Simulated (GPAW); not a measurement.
# wurtzite (AlN)₁₋ₓ(ScN)ₓ at x = 0: the N K absorption edge, part 2 of 3

What does the N K edge look like in wurtzite (AlN)₁₋ₓ(ScN)ₓ at x = 0?

GPAW 26.7.0; X-ray absorption from dipole matrix elements to empty bands, plane-wave PAW LDA.

So far. Step 3 (Ground state of the crystal): The mesh shows a gap of 4.16 eV. The excited electron is kept all the same, so that all members of the series, with or without a gap, are treated alike.

## 5. Spectrum with XCH, N atom 2

The holes are 5.0 Å apart. In GPAW the data set carries the hole's charge, so charge=0 means a charged cell and charge=-1 a neutral one. The excited electron is kept in the cell, where it fills the lowest empty states and screens the hole. After the field has converged, empty bands are computed with the density fixed and the dipole matrix elements are summed.

The absorber has 3 Al at 1.89 Å and 1 Al at 1.90 Å (tetrahedral).

Input file xas.py:

```python
import numpy as np
from ase import Atoms
from ase.parallel import parprint, paropen
from gpaw import GPAW, PW, FermiDirac, Mixer, MixerDif, setup_paths
from gpaw.test import gen
setup_paths.insert(0, '.')
gen('N', name='fch1s', xcname='LDA', corehole=(1, 0, 1), write_xml=True)
from gpaw.mpi import world
world.barrier()

atoms = Atoms('AlNAlNAlNAlNAlNAlNAlNAlN',
    cell=[[6.224, 0, 0],
     [0, 5.390142, 0],
     [0, 0, 4.982]],
    scaled_positions=[[0, 0.9999632, 0.0009048],
     [0, 0.3331413, 0.118979],
     [0, 0.3333323, 0.5008833],
     [0, 0.9999946, 0.6190664],
     [0.249999, 0.4999673, 0.0009026],
     [0.250012, 0.8331349, 0.1189792],
     [0.2499991, 0.8333282, 0.5008819],
     [0.2500119, 0.4999973, 0.6190686],
     [0.5, 0.9999691, 0.0009008],
     [0.5, 0.333138, 0.1189803],
     [0.5, 0.3333264, 0.5008793],
     [0.5, 0.9999981, 0.6190675],
     [0.750001, 0.4999673, 0.0009026],
     [0.749988, 0.8331349, 0.1189792],
     [0.7500009, 0.8333282, 0.5008819],
     [0.7499881, 0.4999973, 0.6190686]],
    pbc=True)
atoms.calc = calc = GPAW(legacy_gpaw=True, mode=PW(500, force_complex_dtype=True), xc='LDA', setups={1: 'fch1s'},
    kpts={'size': (3, 3, 3), 'gamma': True}, occupations=FermiDirac(0.04),
    charge=-1, mixer=Mixer(0.1, 5, 50), maxiter=150,
    convergence={'density': 0.0001, 'eigenstates': 1e-6}, txt='scf.txt')
energy = atoms.get_potential_energy() + calc.get_reference_energy()
ef = calc.get_fermi_level()
out = dict(energy=energy, fermi=ef, forces=atoms.get_forces().tolist())
parprint(f'all-electron energy {energy:.4f} eV, Fermi level {ef:.4f} eV')
ev = np.array([[calc.get_eigenvalues(k, s) for k in range(len(calc.get_ibz_k_points()))] for s in range(calc.get_number_of_spins())])
out['homo'], out['lumo'], out['counts'] = ev[ev < ef].max(), ev[ev > ef].min(), sorted(set((ev < ef).sum((0, 2)).tolist()))
out['filled'] = (ev[:, 0] < ef).sum(1).tolist()

from ase.units import Ha
from gpaw.xas import dipole_matrix_elements
nb = int(calc.get_number_of_electrons() / 2) + 87
top, nb = nb, nb + 8 + nb // 12
nscf = calc.fixed_density(kpts={'size': (4, 4, 4), 'gamma': True}, nbands=nb,
    convergence={'bands': top, 'eigenstates': 5e-3}, maxiter=60, txt='nscf.txt')
cell = atoms.cell.array
ops = [cell.T @ U.T @ np.linalg.inv(cell.T) for U in nscf.wfs.kd.symmetry.op_scc]
filled = [32]  # bands filled in the ground state, by spin
E = np.arange(-6, 30, 0.1)
fwhm = np.interp(E, [4, 25], [0.9, 3.5])
Y, X, zero, highest = 0, 0, 1e9, 1e9
for spin in range(nscf.get_number_of_spins()):
    wfs = nscf.wfs
    mine = wfs.bd.get_slice()  # this rank's bands
    A = dipole_matrix_elements(wfs.setups[1])
    eps = np.zeros((wfs.kd.nibzkpts, nb))
    d = np.zeros((3, A.shape[1], wfs.kd.nibzkpts, nb), complex)
    for kpt in wfs.kpt_u:
        if kpt.s == spin and 1 in kpt.P_ani:
            eps[kpt.k, mine] = kpt.eps_n * Ha
            d[:, :, kpt.k, mine] = (kpt.weight * wfs.nspins / 2) ** 0.5 * np.inner(A, kpt.P_ani[1])
    world.sum(eps)
    world.sum(d)
    T = np.einsum('amkn,bmkn->abkn', d, d.conj()).real
    T = sum(np.einsum('ai,ijkn,bj->abkn', R, T, R) for R in ops) / len(ops)
    empty = np.ones_like(eps, bool) & (np.arange(nb) >= filled[spin])
    zero, highest = min(zero, eps[empty].min()), min(highest, eps[:, top - 1].min())
    lines = [(eps, T, empty)] if spin == 0 else lines + [(eps, T, empty)]
for eps, T, empty in lines:
    f = np.einsum('aakn->akn', T).reshape(3, -1)
    x = eps.ravel() - zero
    w = np.interp(x, E, fwhm) / 2.35482
    g = np.exp(-0.5 * ((E[:, None] - x) / w) ** 2) / (w * (2 * np.pi) ** 0.5)
    Y = Y + (f * empty.ravel()) @ g.T
    X = X + (f * ~empty.ravel()) @ g.T
out.update(E=E.round(2).tolist(), xas=Y.tolist(), xes=X.tolist(), zero=zero, valid=highest - zero, nk=len(eps), nb=nb)
for i in range(0, len(E), 10):
    parprint(f'{E[i]:7.2f}', *(f'{v:10.3e}' for v in Y[:, i]))
import json
with paropen('out.json', 'w') as f:
    json.dump(out, f)
```

Started as:

```sh
$ OMP_NUM_THREADS=1 mpirun -n 4 gpaw python xas.py
```

Numbers of over 12 decimals in the logs are rounded to 6 here.

The log of the run:

```text
Input parameters:
  charge: -1
  convergence: {density: 0.0001,
                eigenstates: 1e-06}
  kpts: {gamma: True,
         size: (3, 3, 3)}
  maxiter: 150
  mixer: {backend: pulay,
          beta: 0.1,
          method: separate,
          nmaxold: 5,
          weight: 50}
  mode: {ecut: 500.0,
         force_complex_dtype: True,
         name: pw}
  occupations: {fixmagmom: False,
                name: fermi-dirac,
                width: 0.04}
  setups: {1: fch1s}

Initialize ...

[... PAW data sets ...]

Reference energy: -63977.625760  # eV

Spin-paired calculation

[... convergence settings ...]
Symmetries present (total): 2
  [... symmetry matrices ...]

27 k-points: 3 x 3 x 3 Monkhorst-Pack grid
10 k-points in the irreducible part of the Brillouin zone
       k-points in crystal coordinates                weights
   0:     0.00000000    0.00000000    0.00000000          1/27
   1:     0.00000000    0.00000000    0.33333333          2/27
   2:     0.00000000    0.33333333   -0.33333333          2/27
   3:     0.00000000    0.33333333    0.00000000          2/27
   4:     0.00000000    0.33333333    0.33333333          2/27
   5:     0.33333333    0.00000000    0.00000000          2/27
   6:     0.33333333    0.00000000    0.33333333          4/27
   7:     0.33333333    0.33333333   -0.33333333          4/27
   8:     0.33333333    0.33333333    0.00000000          4/27
   9:     0.33333333    0.33333333    0.33333333          4/27

Wave functions: Plane wave expansion
  Cutoff energy: 500.000 eV
  Number of coefficients (min, max): 4214, 4279
  Pulay-stress correction: 0.000000 eV/Ang^3 (de/decut=0.000000)
  Using FFTW library
  Wavefunction extrapolation:
    Improved wavefunction reuse through dual PAW basis

Occupation numbers: Fermi-Dirac:
  width: 0.0400  # eV

Eigensolver
   Davidson(niter=2)

Densities:
  Coarse grid: 35*28*27 grid
  Fine grid: 70*56*54 grid
  Total Charge: 0.000000

Density mixing:
  Method: separate
  Backend: pulay
  Linear mixing parameter: 0.1
  old densities: 5
  Width of damping distribution: 1.1
  Damping of long wavelength oscillations: 50

[... Hamiltonian set-up ...]
Number of atoms: 16
Number of atomic orbitals: 64
Number of bands in calculation: 43
Number of valence electrons: 65
Bands to converge: occupied

... initialized

Initializing position-dependent things.

Density initialized from atomic densities
Creating initial wave functions:
  43 bands from LCAO basis set

Positions:
   0 Al     0.000000    5.389944    0.004508    ( 0.0000,  0.0000,  0.0000)
   1 N      0.000000    1.795679    0.592753    ( 0.0000,  0.0000,  0.0000)
   2 Al     0.000000    1.796708    2.495401    ( 0.0000,  0.0000,  0.0000)
   3 N      0.000000    5.390113    3.084189    ( 0.0000,  0.0000,  0.0000)
   4 Al     1.555994    2.694895    0.004497    ( 0.0000,  0.0000,  0.0000)
   5 N      1.556075    4.490715    0.592754    ( 0.0000,  0.0000,  0.0000)
   6 Al     1.555994    4.491757    2.495394    ( 0.0000,  0.0000,  0.0000)
[...]
13 N      4.667925    4.490715    0.592754    ( 0.0000,  0.0000,  0.0000)
  14 Al     4.668006    4.491757    2.495394    ( 0.0000,  0.0000,  0.0000)
  15 N      4.667926    2.695056    3.084200    ( 0.0000,  0.0000,  0.0000)

Unit cell:
           periodic     x           y           z      points  spacing
  1. axis:    yes    6.224000    0.000000    0.000000    35     0.1778
  2. axis:    yes    0.000000    5.390142    0.000000    28     0.1925
  3. axis:    yes    0.000000    0.000000    4.982000    27     0.1845

  Lengths:   6.224000   5.390142   4.982000
  Angles:   90.000000  90.000000  90.000000

Effective grid spacing dv^(1/3) = 0.1849

iter:   1  -156.830046
iter:   2  -149.082410   -1.10  -0.61
iter:   3  -139.870300   -0.47  -0.70
iter:   4  -139.731664   -2.09  -1.08
iter:   5  -139.599760   -2.26  -1.19
iter:   6  -139.592185   -1.89  -1.81
iter:   7  -139.500712   -2.49  -1.80
iter:   8  -139.501827   -3.29  -2.35
iter:   9  -139.500414c  -3.32  -2.52
iter:  10  -139.497976c  -4.08  -2.49
iter:  11  -139.498344c  -4.23  -3.04
iter:  12  -139.497855c  -4.77  -3.01
iter:  13  -139.497848c  -5.99  -3.66
iter:  14  -139.497853c  -6.02c -3.75
iter:  15  -139.497842c  -6.75c -3.89
iter:  16  -139.497841c  -6.32c -4.19c

Converged after 16 iterations.

Dipole moment: (-0.000000, 4.320484, -7.201379) |e|*Ang

Energy contributions relative to reference atoms: (reference = -63977.625760)

Kinetic:       +125.058882
Potential:     -106.180910
External:        +0.000000
XC:            -157.724431
Entropy (-ST):   -0.013283
Local:           -0.644740
SIC:             +0.000000
--------------------------
Free energy:   -139.504483
Extrapolated:  -139.497841

Showing only first 2 kpts
 Kpt  Band  Eigenvalues  Occupancy
  0    30      5.68925    2.00000
  0    31      5.78034    2.00000
  0    32      9.62231    2.00000
  0    33     11.37917    0.00001

  1    30      5.54154    2.00000
  1    31      5.56822    2.00000
  1    32     10.48674    1.99987
[...]
Fermi level: 10.87329

No gap
No difference between direct/indirect transitions

Forces in eV/Ang:
  0 Al    0.00000   -1.19415   -0.51531
  1 N     0.00000   -0.08729    0.37867
  2 Al    0.00000    0.07537    1.10691
  3 N     0.00000    0.39714   -0.08344
  4 Al    1.05611    0.59800   -0.51499
  5 N    -0.38608    0.05667    0.09075
  6 Al    0.23674    0.04112    0.01193
[...]
13 N     0.38608    0.05667    0.09075
 14 Al   -0.23674    0.04112    0.01193
 15 N     0.37120   -0.19104   -0.00403
Scalar-relativistic atomic LDA calculation for N (Nitrogen, Z=7)
Core hole in 1s state (1s occupation: 1.0)
300 radial gridpoints.
|------------------------------------------------|
|------------------------------------------------|
[... the atom generator's iteration count ...]

Energy contributions:
-------------------------
Kinetic:      +38.530757
XC:            -4.452581
Potential:    -72.816894
-------------------------
Total:        -38.738717

state      eigenvalue         ekin         rmax
-----------------------------------------------
1s^1.0 :   -16.643762    23.347388        0.145
2s^2.0 :    -1.332146     3.154276        0.915
2p^3.0 :    -0.925852     2.958273        0.782
-----------------------------------------------
(units: Bohr and Hartree)

Generating PAW setup
Kinetic energy of the core from tauc = 23.362075
Cutoffs:
rc(s)=1.140
rc(p)=1.000
rc(d)=1.090
rc(vbar)=1.120
rc(comp)=1.090
rc(nct)=1.140

Kinetic energy of the core states: 23.347388
Charge: 1.0
Core electrons: 1.0
Valence electrons: 5.0
Pseudo-core charge: 0.003881
Shape function alpha=8.417
Pseudo-electron charge 4.904142
state    eigenvalue         norm
--------------------------------
2s(2) :    -1.332146     1.098259
*s    :    -0.332146
2p(3) :    -0.925852     0.901248
*p    :     0.074148
*d    :     0.000000
--------------------------------

Diagonalizing with gridspacing h=0.050

state   all-electron     PAW
-------------------------------
2s:      -1.332146    -1.333594
2p:      -0.925852    -0.929974
*d:                   -0.063788
*f:                   -0.013854
-------------------------------
all-electron energy -64117.1236 eV, Fermi level 10.8733 eV
[...]
27.00  9.669e-05  9.691e-05  9.641e-05
  28.00  1.023e-04  9.892e-05  9.243e-05
  29.00  9.293e-05  8.833e-05  7.734e-05
```

The job ended after 1.7 min (4 MPI ranks of Arm Neoverse V1, shared host; peak memory 0.37 GiB; 6.9 min of CPU time).

The N K spectrum, N atom 2, excited-electron core hole (neutral cell) (energy from the bottom of the conduction band, which holds the excited electron; intensity scaled to a mean of 1 over the first 20 eV; polarised curves are means over the symmetry-equivalent atoms):

```tsv
E (eV)	isotropic	ε ⊥ c	ε ∥ c
-2.0	0.00	0.00	0.00
-1.5	0.00	0.00	0.00
-1.0	0.00	0.00	0.00
-0.5	0.00	0.00	0.00
0.0	0.01	0.01	0.00
0.5	0.05	0.06	0.04
1.0	0.29	0.27	0.33
1.5	0.99	0.92	1.11
2.0	1.76	1.73	1.81
2.5	1.84	1.80	1.94
3.0	1.55	1.47	1.72
3.5	1.38	1.43	1.29
4.0	1.55	1.78	1.10
4.5	2.13	2.44	1.52
5.0	2.27	2.41	1.99
5.5	1.84	1.81	1.91
6.0	1.55	1.49	1.69
6.5	1.78	1.58	2.18
7.0	2.09	1.84	2.58
7.5	1.84	1.66	2.21
8.0	1.33	1.25	1.48
8.5	0.92	0.97	0.80
9.0	0.68	0.81	0.42
9.5	0.59	0.73	0.30
10.0	0.60	0.73	0.35
10.5	0.66	0.76	0.47
11.0	0.68	0.71	0.62
11.5	0.63	0.60	0.69
12.0	0.53	0.48	0.65
12.5	0.43	0.38	0.54
13.0	0.37	0.33	0.46
13.5	0.38	0.35	0.45
14.0	0.43	0.41	0.46
14.5	0.47	0.47	0.48
15.0	0.49	0.49	0.49
15.5	0.50	0.49	0.52
16.0	0.53	0.50	0.58
16.5	0.59	0.55	0.67
17.0	0.70	0.66	0.78
17.5	0.82	0.79	0.87
18.0	0.93	0.93	0.93
18.5	1.01	1.03	0.96
19.0	1.06	1.11	0.97
19.5	1.10	1.16	0.98
20.0	1.12	1.19	0.99
20.5	1.14	1.21	0.99
21.0	1.14	1.21	1.00
21.5	1.12	1.17	1.01
22.0	1.06	1.09	1.01
22.5	0.98	0.98	0.99
23.0	0.89	0.86	0.96
23.5	0.80	0.74	0.92
```

Main maxima below 23 eV (height): 2.3 eV (1.89), 4.8 eV (2.32), 7.0 eV (2.09), 10.9 eV (0.68) and 20.8 eV (1.14). A K edge sees empty p states on the absorber.

The total-energy difference is 403.58 eV. One term is added: -7.76 eV, since the hole is spin-paired here and a spin-polarised one costs that much less in the free atom (computed apart). The photon energy is then 395.82 eV. The functional leaves an error in such absolute values: in the free atom LDA prices this hole 3.5 eV below PBE (computed apart), and PBE is itself good to a few eV.

## 6. Reference energy of the cell

The absorbing element, whose data set is made anew, changes for the next run, so it gets a reference energy of its own.

Input file scf.py:

```python
import numpy as np
from ase import Atoms
from ase.parallel import parprint, paropen
from gpaw import GPAW, PW, FermiDirac, Mixer, MixerDif, setup_paths
from gpaw.test import gen
setup_paths.insert(0, '.')
gen('Al', name='nch1s', xcname='LDA', corehole=(1, 0, 0), write_xml=True)
from gpaw.mpi import world
world.barrier()

atoms = Atoms('AlNAlNAlNAlNAlNAlNAlNAlN',
    cell=[[6.224, 0, 0],
     [0, 5.390142, 0],
     [0, 0, 4.982]],
    scaled_positions=[[0, 0.9999632, 0.0009048],
     [0, 0.3331413, 0.118979],
     [0, 0.3333323, 0.5008833],
     [0, 0.9999946, 0.6190664],
     [0.249999, 0.4999673, 0.0009026],
     [0.250012, 0.8331349, 0.1189792],
     [0.2499991, 0.8333282, 0.5008819],
     [0.2500119, 0.4999973, 0.6190686],
     [0.5, 0.9999691, 0.0009008],
     [0.5, 0.333138, 0.1189803],
     [0.5, 0.3333264, 0.5008793],
     [0.5, 0.9999981, 0.6190675],
     [0.750001, 0.4999673, 0.0009026],
     [0.749988, 0.8331349, 0.1189792],
     [0.7500009, 0.8333282, 0.5008819],
     [0.7499881, 0.4999973, 0.6190686]],
    pbc=True)
atoms.calc = calc = GPAW(legacy_gpaw=True, mode=PW(500, force_complex_dtype=True), xc='LDA', setups={0: 'nch1s'},
    kpts={'size': (3, 3, 3), 'gamma': True}, occupations=FermiDirac(0.02),
    charge=0, mixer=Mixer(0.1, 5, 50), maxiter=150,
    convergence={'density': 0.0001, 'eigenstates': 1e-6}, txt='scf.txt')
energy = atoms.get_potential_energy() + calc.get_reference_energy()
ef = calc.get_fermi_level()
out = dict(energy=energy, fermi=ef, forces=atoms.get_forces().tolist())
parprint(f'all-electron energy {energy:.4f} eV, Fermi level {ef:.4f} eV')
ev = np.array([[calc.get_eigenvalues(k, s) for k in range(len(calc.get_ibz_k_points()))] for s in range(calc.get_number_of_spins())])
out['homo'], out['lumo'], out['counts'] = ev[ev < ef].max(), ev[ev > ef].min(), sorted(set((ev < ef).sum((0, 2)).tolist()))
out['filled'] = (ev[:, 0] < ef).sum(1).tolist()
import json
with paropen('out.json', 'w') as f:
    json.dump(out, f)
```

Started as:

```sh
$ OMP_NUM_THREADS=1 mpirun -n 4 gpaw python scf.py
```

The log of the run:

```text
Input parameters:
  convergence: {density: 0.0001,
                eigenstates: 1e-06}
  kpts: {gamma: True,
         size: (3, 3, 3)}
  maxiter: 150
  mixer: {backend: pulay,
          beta: 0.1,
          method: separate,
          nmaxold: 5,
          weight: 50}
  mode: {ecut: 500.0,
         force_complex_dtype: True,
         name: pw}
  occupations: {fixmagmom: False,
                name: fermi-dirac,
[...]
--------------------------------
3s(2) :    -0.287726     1.053448
*s    :     0.712274
3p(1) :    -0.102289     0.999482
*p    :     0.897711
*d    :     0.000000
--------------------------------

Diagonalizing with gridspacing h=0.050

state   all-electron     PAW
-------------------------------
3s:      -0.287726    -0.287811
3p:      -0.102289    -0.102345
*d:                    0.027274
*f:                    0.064816
-------------------------------
all-electron energy -64520.7086 eV, Fermi level 6.7168 eV
[key lines of the parts left out:]
Converged after 12 iterations.
Dipole moment: (-0.000000, 4.447401, -6.921000) |e|*Ang
Free energy:   -126.342558
Fermi level: 6.71681
```

Elapsed: 15 s, on 4 MPI ranks; peak memory 0.23 GiB.

Reference energy: -64520.709 eV with the cores included.

(Part 2 of 3 ends here.)

[Banner, clock and machine lines of the logs are left out without a mark of their own.]

[Logs are printed without paths, hosts, clocks, repeated set-up lines and the standing remarks that a program may print on its own settings, such as how far it seeks lower states.]

[Hosts, paths, dates, database ids (printed as entryN), source tags and the programs' standing remarks are cut or masked in the printed files.]

[Lists of maxima count a maximum above −3 eV only where it reaches 4 % of the highest in the window and stands out from its surroundings by 2 % of it (1.5 % where it reaches 55 %); shoulders and weaker maxima are passed over, and of the rest the first, up to two pre-edge ones and the few strongest are named.]
